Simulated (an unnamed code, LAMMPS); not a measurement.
## A ladder of settings on amorphous Si0.40C0.60 (202 atoms)

Aim: see how far forces, energy and pressure of amorphous Si0.40C0.60 (202 atoms) move when the settings change, and what each change costs. A setting counts as converged where the r.m.s. difference of forces stays under 1 % of the r.m.s. force.

Method: Kohn-Sham DFT, PBE, PAW (set soft_2), plane waves, in the unnamed code.

Most raw output is cut from this account.

### 1. Starting point

The cell holds 202 atoms: 81 Si and 121 C. Its edges and angles: a = 12.910 Å, b = 12.910 Å, c = 12.910 Å, α = 90.0°, β = 90.0°, γ = 90.0°. 202 atoms (81 Si, 121 C) placed at random at 2.88 g/cm³, melted at 4500 K for 10 ps at fixed volume with the Erhart-Albe potential (Erhart and Albe, Phys. Rev. B 71, 035211 (2005)). Quenched from 4500 K to 700 K at 100 K/ps and fixed volume, held 5 ps, then minimised at fixed cell.

What the set-up can't give: The quench rate of 100 K/ps is orders of magnitude faster than experiment, which tends to freeze in extra defects. The starting topology of bonds comes from the classical model, and needn't be the one that DFT or experiment would give. The Brillouin zone is sampled at Γ only, in a cell whose shortest periodic width is 13 Å.

### 2. Making the structure

A classical potential makes the cell, at a small fraction of what the same run would cost in DFT.

This step: classical MD, Erhart-Albe potential (Erhart and Albe, Phys. Rev. B 71, 035211 (2005)) (LAMMPS 22 Jul 2025 - Update 4).

in.lmp reads:

```
# melt-quench of Si81C121
units metal
atom_style atomic
boundary p p p
region box block 0 12.9103 0 12.9103 0 12.9103
create_box 2 box
mass 1 28.0850   # Si
mass 2 12.0110   # C
create_atoms 1 random 81 179359 NULL overlap 1.58 maxtry 2000
create_atoms 2 random 121 179366 NULL overlap 1.58 maxtry 2000
pair_style tersoff
pair_coeff * * SiC_Erhart-Albe.tersoff Si C
neigh_modify delay 0 every 1 check yes
thermo_style custom step time temp pe press density
thermo_modify norm yes
timestep 0.0005
thermo 100
min_style cg
minimize 1e-4 1e-4 200 2000
reset_timestep 0
velocity all create 4500 179360 mom yes dist gaussian
fix lim all nve/limit 0.05
fix lan all langevin 4500 4500 0.05 179361 zero yes
thermo 500
run 1000 post no
unfix lim
unfix lan
thermo 3333
fix md all nvt temp 4500 4500 0.05
run 20000 post no
unfix md
thermo 7600
fix md all nvt temp 4500 700 0.05
run 76000 post no
unfix md
thermo 5000
fix md all nvt temp 700 700 0.05
run 10000 post no
unfix md
thermo 100
min_style cg
minimize 0 1e-3 2000 20000
write_dump all custom glass.dump id type xs ys zs modify sort id
```

Started as:

```sh
$ lmp -in in.lmp -log none -nocite
```

### 3. Plane-wave single point

The first run fixes the reference, at a cutoff of 420 eV.

input.yaml reads:

```yaml
crystal:
  lattice:
    - [12.9103, 0.0, 0.0]
    - [0.0, 12.9103, 0.0]
    - [0.0, 0.0, 12.9103]
  atoms:
    - { symbol: Si, position: [0.20006, 0.23198, 0.22021] }
    - { symbol: Si, position: [0.92919, 0.87538, 0.18492] }
    - { symbol: Si, position: [0.60734, 0.51675, 0.28989] }
    - { symbol: Si, position: [0.58834, 0.83175, 0.91888] }
    - { symbol: Si, position: [0.30576, 0.21157, 0.9869] }
    - { symbol: Si, position: [0.5668, 0.56344, 0.96047] }
    - { symbol: Si, position: [0.03474, 0.47972, 0.62998] }
    - { symbol: Si, position: [0.38915, 0.81564, 0.05268] }
    - { symbol: Si, position: [0.53731, 0.73855, 0.37155] }
    - { symbol: Si, position: [0.60251, 0.87468, 0.60118] }
    - { symbol: Si, position: [0.39132, 0.8734, 0.23325] }
    - { symbol: Si, position: [0.34064, 0.0356, 0.28225] }
    - { symbol: Si, position: [0.0826, 0.72728, 0.01656] }
    - { symbol: Si, position: [0.85273, 0.24678, 0.84477] }
    - { symbol: Si, position: [0.03856, 0.25757, 0.05826] }
    - { symbol: Si, position: [0.6888, 0.08518, 0.6235] }
    - { symbol: Si, position: [0.45472, 0.03905, 0.01939] }
    - { symbol: Si, position: [0.86066, 0.18227, 0.50715] }
    - { symbol: Si, position: [0.40452, 0.79176, 0.48973] }
    - { symbol: Si, position: [0.74373, 0.57712, 0.93785] }
    - { symbol: Si, position: [0.40721, 0.42745, 0.17786] }
    - { symbol: Si, position: [0.45396, 0.43965, 0.4414] }
    - { symbol: Si, position: [0.66887, 0.37895, 0.07934] }
    - { symbol: Si, position: [0.18299, 0.59099, 0.84521] }
    - { symbol: Si, position: [0.94138, 0.69555, 0.60506] }
    - { symbol: Si, position: [0.49206, 0.0461, 0.73446] }
    - { symbol: Si, position: [0.1684, 0.71384, 0.61901] }
    - { symbol: Si, position: [0.4554, 0.41588, 0.95177] }
    - { symbol: Si, position: [0.12208, 0.49593, 0.38194] }
    - { symbol: Si, position: [0.01191, 0.66184, 0.17868] }
    - { symbol: Si, position: [0.2618, 0.58208, 0.45714] }
    - { symbol: Si, position: [0.09448, 0.11631, 0.31508] }
    [... 164 atom lines left out ...]
    - { symbol: C, position: [0.12326, 0.85065, 0.2721] }
    - { symbol: C, position: [0.12188, 0.94306, 0.63972] }
    - { symbol: C, position: [0.78456, 0.15837, 0.05124] }
    - { symbol: C, position: [0.26971, 0.25512, 0.70894] }
    - { symbol: C, position: [0.63234, 0.23448, 0.77889] }
    - { symbol: C, position: [0.38801, 0.36721, 0.54432] }
kpoints:
  mp_grid: { grid: [1, 1, 1] }
hamiltonian:
  xc: pbe
scf:
  occupations: { method: fermi_dirac, width: 0.025 }
output:
  forces: true
  stress: true
  populations: true
  dos:
    method: { smearing: { sigma: 0.1 } }
    de: 0.1
    projected: { site_lists: { C: [C], Si: [Si] } }
  eigenvalues: true
  write_density: true
  write_potential: true
  volumetric_format: npy
  elf: true
```

Started as:

```sh
$ dft run input.yaml --threads 4 --pin off --max-ram 8192MiB --backend cpu --events-out ev --progress --plain --runs-dir out
```

Run time: 67 s. Hardware: 4 threads of Arm Neoverse V2, shared host; peak memory 3.3 GiB.

Read from the output:

```yaml
free_energy: -81719.9169 eV
free_energy_per_atom: -404.5540 eV/atom
scf_cycles: 10
pressure: 4.456 GPa
r_m_s_force_component: 0.8327 eV/Å
longest_force: 3.47 eV/Å
fermi_energy: 9.401 eV
levels_partly_filled_by_over_2_per_cent: 6
spilling_of_the_projection: 0.01015
```

The r.m.s. force component of 0.83 eV/Å and the pressure of 4.5 GPa set the scale for the differences below.

### 4. Dispersion D3(BJ)+ATM

Semilocal functionals miss long-range dispersion, so a term for it is added. Such a term doesn't depend on the density, so the levels stay.

This step: Kohn-Sham DFT, PBE+D3(BJ) with three-body term, PAW (set soft_2), plane waves (unnamed code).

Changes to input.yaml since step 3:

```diff
@@ -11,2 +11,3 @@
   xc: pbe
+  dispersion: d3bjatm
 scf:
@@ -22,5 +23 @@
   eigenvalues: true
-  write_density: true
-  write_potential: true
-  volumetric_format: npy
-  elf: true
```

It took 67 s on 4 threads; peak memory 3.3 GiB; 4.3 min of CPU time.

Forces differ from the reference by 38 meV/Å r.m.s., 4.6 % of their size; the pressure by -2.6 GPa.

### 5. Cutoff 200 eV

The basis is cut, and this run measures the price in accuracy. It goes from 420 to 200 eV.

This step: Kohn-Sham DFT, PBE, PAW (set soft_2), plane waves (unnamed code).

input.yaml, the sections that differ from step 4:

```yaml
hamiltonian:
  xc: pbe
output:
  forces: true
  stress: true
  populations: true
  dos:
    method: { smearing: { sigma: 0.08 } }
    de: 0.1
    projected: { site_lists: { C: [C], Si: [Si] } }
  eigenvalues: true
basis:
  ecutwfc: "200 eV"
# crystal, kpoints, scf: as in step 4
```

Wall time 30 s (4 threads); peak memory 1.4 GiB.

The program notes that the cutoff lies under the one recommended for these potentials.

Forces differ from the reference by 449 meV/Å r.m.s., 54 % of their size, far over a tolerance of 1 %; the energy by +986 meV/atom and the pressure by +10 GPa. The setting is coarser than the default on purpose.

### 6. Cutoff 250 eV

The basis is cut, and this run measures the price in accuracy. It goes from 420 to 250 eV.

Changes to input.yaml since step 5:

```diff
@@ -23,2 +23,2 @@
 basis:
-  ecutwfc: "200 eV"
+  ecutwfc: "250 eV"
```

The job ended after 35 s (4 threads; peak memory 1.9 GiB).

Forces differ from the reference by 203 meV/Å r.m.s., 24 % of their size, far over a tolerance of 1 %; the energy by +285 meV/atom and the pressure by +3.4 GPa. The setting is coarser than the default on purpose.

### 7. Accuracy high

The program's preset is set to high. The cutoff stays at 420 eV, so this doesn't test the plane-wave basis.

Changes to input.yaml since step 6:

```diff
@@ -18,3 +18,3 @@
   dos:
-    method: { smearing: { sigma: 0.08 } }
+    method: { smearing: { sigma: 0.1 } }
     de: 0.1
@@ -22,3 +22,2 @@
   eigenvalues: true
-basis:
-  ecutwfc: "250 eV"
+accuracy: high
```

Wall time 68 s (4 threads); peak memory 3.5 GiB; 4.4 min of CPU time.

Forces differ from the reference by 0.007 meV/Å r.m.s., 9.0e-4 % of their size, well within a tolerance of 1 %.

### 8. What each setting buys

Differences are against the plane-wave reference (Kohn-Sham DFT, PBE, PAW (set soft_2), plane waves), whose r.m.s. force component is 0.833 eV/Å. Energies are set beside the reference only for runs with its functional, potentials and electron count. The program adds a Pulay correction for the finite basis to its stress, so pressure follows the cutoff otherwise than in a code without one. Times are for 4 threads of Arm Neoverse V2, shared host. The reference's time includes ELF and grids, which some other runs skip.

| run | Δ force, r.m.s. (meV/Å) | share of r.m.s. force (%) | Δ energy (meV/atom) | Δ pressure (GPa) | cycles | time | host memory (GiB) |
| --- | --- | --- | --- | --- | --- | --- | --- |
| reference | - | - | - | - | 10 | 67 s | 3.3 |
| dispersion D3(BJ)+ATM | 38.3 | 4.60 | - | -2.57 | 10 | 67 s | 3.3 |
| cutoff 200 eV | 449 | 53.9 | 986 | 10.3 | 11 | 30 s | 1.4 |
| cutoff 250 eV | 203 | 24.4 | 285 | 3.39 | 10 | 35 s | 1.9 |
| accuracy high | 0.007 | 9.0e-4 | 0 | 0 | 12 | 68 s | 3.5 |

### 9. What the reference run shows

The comparisons rest on this run, so its electronic structure is set out here.

Length of the force by element:

| element | coordination | atoms | mean length of the force (eV/Å) | spread | least | most |
| --- | --- | --- | --- | --- | --- | --- |
| C | all | 121 | 1.45 | 0.730 | 0.150 | 3.47 |
| Si | all | 81 | 1.01 | 0.47 | 0.172 | 2.19 |

Löwdin charges by element (they lack the spilled electrons, 0.041 e an atom on average):

| element | coordination | atoms | mean charge (e) | spread | least | most |
| --- | --- | --- | --- | --- | --- | --- |
| C | all | 121 | -0.341 | 0.220 | -0.919 | 0.0915 |
| Si | all | 81 | 0.611 | 0.200 | 0.116 | 1.03 |

Density of states as counts of states in windows of 1 eV (from the Fermi level), total and the larger projections:

| from (eV) | to (eV) | total | C p | Si p | Si s | C s |
| --- | --- | --- | --- | --- | --- | --- |
| -10 | -9 | 44.4 | 22.0 | 6.6 | 9.7 | 5.9 |
| -9 | -8 | 52.8 | 29.9 | 7.9 | 10.1 | 4.6 |
| -8 | -7 | 58.5 | 36.4 | 9.8 | 8.3 | 3.6 |
| -7 | -6 | 65.5 | 41.8 | 13.3 | 6.6 | 3.5 |
| -6 | -5 | 65.5 | 40.9 | 16.1 | 5.1 | 3.0 |
| -5 | -4 | 64.6 | 38.6 | 18.4 | 4.5 | 2.7 |
| -4 | -3 | 63.5 | 34.3 | 22.3 | 3.8 | 2.4 |
| -3 | -2 | 62.3 | 32.2 | 23.6 | 3.2 | 2.3 |
| -2 | -1 | 57.9 | 28.4 | 23.2 | 2.8 | 2.3 |
| -1 | 0 | 47.4 | 24.9 | 15.8 | 2.6 | 2.3 |
| 0 | 1 | 45.2 | 23.0 | 14.6 | 2.8 | 2.4 |
| 1 | 2 | 45.6 | 18.0 | 16.4 | 4.0 | 3.3 |
| 2 | 3 | 51.7 | 15.7 | 19.1 | 6.0 | 4.4 |
| 3 | 4 | 61.5 | 14.9 | 23.0 | 7.7 | 5.7 |
| 4 | 5 | 70.8 | 15.5 | 26.8 | 8.5 | 6.2 |

Between -19 and -10 eV lie 223 more states.

The levels nearest the highest filled one (over half full), pooled over k-points and spins:

| level less the highest filled one (eV) | occupation |
| --- | --- |
| -0.171 | 2.00 |
| -0.140 | 2.00 |
| -0.0834 | 1.95 |
| -0.0544 | 1.85 |
| -0.0292 | 1.64 |
| 0 | 1.17 |
| 0.0195 | 0.784 |
| 0.0318 | 0.566 |
| 0.111 | 0.032 |
| 0.128 | 0.017 |
| 0.219 | 0 |
| 0.225 | 0 |

Electrostatic potential energy in the bc plane at fractional x = 0.296, with atoms of Si and C within 0.2 Å of it. With pseudopotentials it is smooth inside the atoms' cores, unlike the true potential.

Ten even steps from '0' (-55 eV) to '9' (12 eV), each cell a mean:
```
7999985102688878999999999999999710277
7889987667899999999999999999998865786
7326745899999999999999999999865578999
6004756899999999999999889999853368999
8668999999999999999997215999976789998
4479999987789999999997104899998656885
0158999962279998888999755799997202762
4578899865589987557999720179998646885
8862376226899986457864553589999999999
9840165115999998889820279999999999999
8655788778999999999965689999999999999
4005999999999999999976679999999999999
7337999999999999999852258999768999999
9999999999877899999864468997103899999
9999999998411489999888889998436999999
8788999997300378678899999996337999999
6447999998755785016999999984005999998
6457999999999996337999999998568999998
8887558999999999889999999999999999999
9984005999999999999999999999999999999
9997458999999999999987679999999999999
9999999999999999999851137999999999999
9999998667898878778841027999999999999
9999985102688667889986578999999863689
```
Columns run along b (12.9 Å; values clipped at the 3rd and 97th percentile), rows up along c (12.9 Å). Atoms in or near the plane, at fractional coordinates: Si at (0.21, 0.99), Si at (0.59, 0.07), Si at (0.31, 0.35), C at (0.77, 0.30), C at (0.44, 0.29), C at (0.78, 0.42), C at (0.86, 0.71), C at (0.57, 0.59), C at (0.09, 0.60), C at (0.20, 0.61), C at (0.89, 0.97), C at (0.04, 0.50), C at (0.65, 0.67), C at (0.12, 0.17) and more.

Valence density in the bc plane at fractional x = 0.296, with atoms of Si and C within 0.2 Å of it. It is the smooth field of the valence electrons, not physical close to the nuclei.

Values in e/Å³, 13 rows by 16 columns, each cell a mean:
```
0.7 0.3 0.5 0.4 0.3 0.3 0.3 0.2 0.1 0.1 0.1 0.1 0.1 0.7 1.5 1.1
1.4 1.5 1.2 0.5 0.1 0.1 0.2 0.1 0.1 0.2 0.2 0.1 0.3 0.4 0.4 0.4
1.0 0.7 0.4 0.4 0.4 0.2 0.2 0.1 0.2 1.1 1.2 0.3 0.3 0.6 0.5 0.3
0.3 0.3 0.2 0.8 1.3 0.5 0.5 0.3 0.2 0.8 1.5 0.5 0.3 1.2 1.4 0.6
0.6 1.3 1.0 1.4 0.8 0.3 0.5 0.4 0.8 1.3 1.5 0.8 0.2 0.4 0.4 0.2
0.8 1.6 1.0 1.0 0.4 0.1 0.2 0.2 0.8 1.4 0.4 0.1 0.1 0.1 0.0 0.1
1.4 0.9 0.1 0.1 0.1 0.1 0.1 0.1 0.3 0.4 0.3 0.2 0.6 0.3 0.1 0.3
0.3 0.2 0.1 0.1 0.3 0.3 0.2 0.2 0.5 0.4 0.2 0.4 1.5 0.8 0.1 0.1
0.4 0.2 0.1 0.2 0.3 0.3 0.8 1.0 0.6 0.3 0.2 0.6 1.6 0.6 0.1 0.3
0.4 0.5 0.4 0.2 0.3 0.2 0.7 1.2 0.4 0.2 0.2 0.4 0.9 0.4 0.2 0.3
0.3 1.2 1.4 0.3 0.1 0.1 0.1 0.2 0.2 0.3 0.2 0.1 0.1 0.1 0.1 0.1
0.1 0.5 0.7 0.3 0.1 0.1 0.3 0.4 0.4 0.3 0.3 0.1 0.1 0.1 0.1 0.1
0.2 0.1 0.3 0.3 0.4 0.4 0.7 0.9 0.5 0.2 0.3 0.1 0.1 0.5 0.8 0.4
```
Columns run along b (12.9 Å), rows up along c (12.9 Å). Atoms in or near the plane, at fractional coordinates: Si at (0.21, 0.99), Si at (0.59, 0.07), Si at (0.31, 0.35), C at (0.77, 0.30), C at (0.44, 0.29), C at (0.78, 0.42), C at (0.86, 0.71), C at (0.57, 0.59), C at (0.09, 0.60), C at (0.20, 0.61), C at (0.89, 0.97), C at (0.04, 0.50), C at (0.65, 0.67), C at (0.12, 0.17) and more.

Mean Löwdin charges: C -0.34, Si +0.61 e (they miss 1.0 % of the electrons, so they add up to more than the cell's charge). Within 0.4 eV of the Fermi level the largest share is C p (56 % of the projected weight).

### 10. Distances and neighbours

Bonds and neighbours are counted at the geometry of the runs.

Density 2.88 g/cm³, 10.65 Å³ an atom.

g(r), total and by pair (bins of 0.1 Å):

| r (Å) | total | C-C | C-Si | Si-Si |
| --- | --- | --- | --- | --- |
| 1.35 | 0.00 | 0.00 | 0.00 | 0.00 |
| 1.45 | 2.86 | 7.98 | 0.00 | 0.00 |
| 1.55 | 1.42 | 3.95 | 0.00 | 0.00 |
| 1.65 | 0.03 | 0.09 | 0.00 | 0.00 |
| 1.75 | 0.21 | 0.00 | 0.45 | 0.00 |
| 1.85 | 1.86 | 0.00 | 3.87 | 0.00 |
| 1.95 | 1.91 | 0.00 | 3.98 | 0.00 |
| 2.05 | 0.42 | 0.00 | 0.88 | 0.00 |
| 2.15 | 0.02 | 0.00 | 0.04 | 0.00 |
| 2.25 | 0.20 | 0.00 | 0.04 | 1.12 |
| 2.35 | 0.56 | 0.17 | 0.00 | 3.13 |
| 2.45 | 0.75 | 1.55 | 0.00 | 1.22 |
| 2.55 | 1.10 | 2.46 | 0.34 | 0.32 |
| 2.65 | 0.70 | 0.86 | 0.82 | 0.00 |
| 2.75 | 1.03 | 0.47 | 1.79 | 0.00 |
| 2.85 | 1.26 | 0.52 | 2.23 | 0.00 |
| 2.95 | 1.80 | 0.92 | 1.87 | 3.56 |
| 3.05 | 1.37 | 1.05 | 1.43 | 1.90 |
| 3.15 | 1.18 | 1.23 | 0.88 | 1.99 |
| 3.25 | 1.10 | 1.13 | 0.86 | 1.73 |
| 3.35 | 1.21 | 1.04 | 1.21 | 1.59 |
| 3.45 | 1.18 | 1.12 | 1.25 | 1.10 |
| 3.55 | 1.03 | 0.89 | 1.07 | 1.20 |
| 3.65 | 1.17 | 1.42 | 1.09 | 0.82 |
| 3.75 | 0.85 | 1.07 | 0.76 | 0.67 |
| 3.85 | 0.87 | 0.98 | 0.85 | 0.66 |
| 3.95 | 0.91 | 0.88 | 1.01 | 0.70 |
| 4.05 | 0.88 | 0.82 | 1.04 | 0.54 |
| 4.15 | 0.91 | 0.87 | 0.87 | 1.12 |
| 4.25 | 0.89 | 0.90 | 0.87 | 0.92 |
| 4.35 | 0.91 | 1.13 | 0.81 | 0.74 |
| 4.45 | 0.86 | 1.00 | 0.82 | 0.63 |
| 4.55 | 0.94 | 1.09 | 0.88 | 0.78 |
| 4.65 | 0.92 | 1.08 | 0.88 | 0.68 |
| 4.75 | 1.04 | 1.06 | 1.08 | 0.88 |
| 4.85 | 1.05 | 1.06 | 1.08 | 0.95 |
| 4.95 | 1.02 | 0.93 | 1.03 | 1.21 |
| 5.05 | 0.97 | 0.94 | 0.98 | 1.05 |
| 5.15 | 0.96 | 0.92 | 0.98 | 1.04 |
| 5.25 | 0.98 | 0.88 | 1.00 | 1.12 |
| 5.35 | 1.02 | 0.97 | 0.99 | 1.22 |
| 5.45 | 0.99 | 0.95 | 0.98 | 1.07 |
| 5.55 | 1.10 | 1.12 | 1.06 | 1.15 |
| 5.65 | 1.08 | 0.97 | 1.16 | 1.09 |

The surroundings of C148, which bears the longest force, nearest first, numbered as they follow in the input and with coordinates relative to it.

| atom | x | y | z | distance (Å) | Löwdin charge (e) | Fx | Fy | Fz (eV/Å) |
| --- | --- | --- | --- | --- | --- | --- | --- | --- |
| C148 | 0.00 | 0.00 | 0.00 | 0.00 | -0.27 | 0.96 | -3.21 | 0.93 |
| C128 | 0.24 | 1.41 | 0.20 | 1.44 | -0.14 | -0.80 | 0.30 | 0.55 |
| C154 | 1.15 | -0.88 | 0.16 | 1.46 | -0.24 | -1.54 | 2.29 | -1.01 |
| Si43 | -1.79 | -0.61 | 0.10 | 1.90 | 0.75 | 0.10 | 0.30 | -0.13 |
| C191 | 1.11 | 1.82 | -0.94 | 2.33 | -0.62 | 2.33 | 0.45 | -1.04 |
| C127 | 0.75 | 1.65 | 1.61 | 2.42 | 0.03 | 1.24 | -0.69 | 0.13 |
| Si65 | 0.96 | 0.48 | -2.37 | 2.60 | 0.54 | -0.76 | 0.23 | 0.09 |
| C160 | 2.56 | -0.59 | -0.25 | 2.64 | -0.37 | 0.37 | 0.15 | 1.50 |
| Si54 | 0.73 | -2.61 | 0.45 | 2.75 | 0.45 | 0.68 | -1.01 | 0.49 |
| Si22 | -1.39 | 2.49 | 0.39 | 2.87 | 0.83 | -0.18 | 0.14 | 1.32 |
| C90 | -2.28 | 0.10 | 1.78 | 2.90 | -0.36 | -0.97 | -0.32 | -0.59 |
| C166 | 1.56 | 0.69 | 2.41 | 2.95 | -0.29 | -1.11 | 1.45 | -0.24 |
| Si72 | -0.85 | -0.53 | 2.89 | 3.06 | 0.61 | -0.55 | -0.96 | 0.62 |
| Si77 | 0.10 | -2.38 | -1.94 | 3.07 | 0.50 | -1.17 | 1.04 | 0.43 |

### 11. Summary of results

```json
{"free energy per atom": "-404.5540 eV/atom", "pressure": "4.456 GPa", "r.m.s. force component": "0.8327 eV/Å", "wall time of the 5 DFT runs": "4.5 min"}
```

**Reading.** Tightening the reference moves its forces by 9.0e-4 % with the preset high at the same cutoff, within the tolerance. No finished run tests a higher cutoff or a denser k-mesh on its own, so convergence there is open, and in a cell without a clear gap sampling can be the largest error. Of the other numerical variants, cutoff 250 eV (24 %) and cutoff 200 eV (54 %) lie over 1 %. The change to dispersion D3(BJ)+ATM moves the forces by 38 meV/Å r.m.s. (4.6 %).

6 levels are partly filled, by over 2 % (at Γ alone): no clear gap opens at this level. Levels of broken or missing bonds inside a gap of the host would look the same.

Caveats: The geometry was minimised with a classical potential after classical dynamics and isn't relaxed at this level: its force components are 0.83 eV/Å r.m.s. The stress is far from hydrostatic: its diagonal is 3.3, 2.9, 7.2 GPa, compression counted positive. The pressure of 4.5 GPa belongs to a cell and atoms that aren't relaxed at this level.

[Logs are printed without paths, hosts, clocks, repeated set-up lines and the standing remarks that a program may print on its own settings, such as how far it seeks lower states.]

[Hosts, paths, dates, database ids (printed as entryN), source tags and the programs' standing remarks are cut or masked in the printed files.]
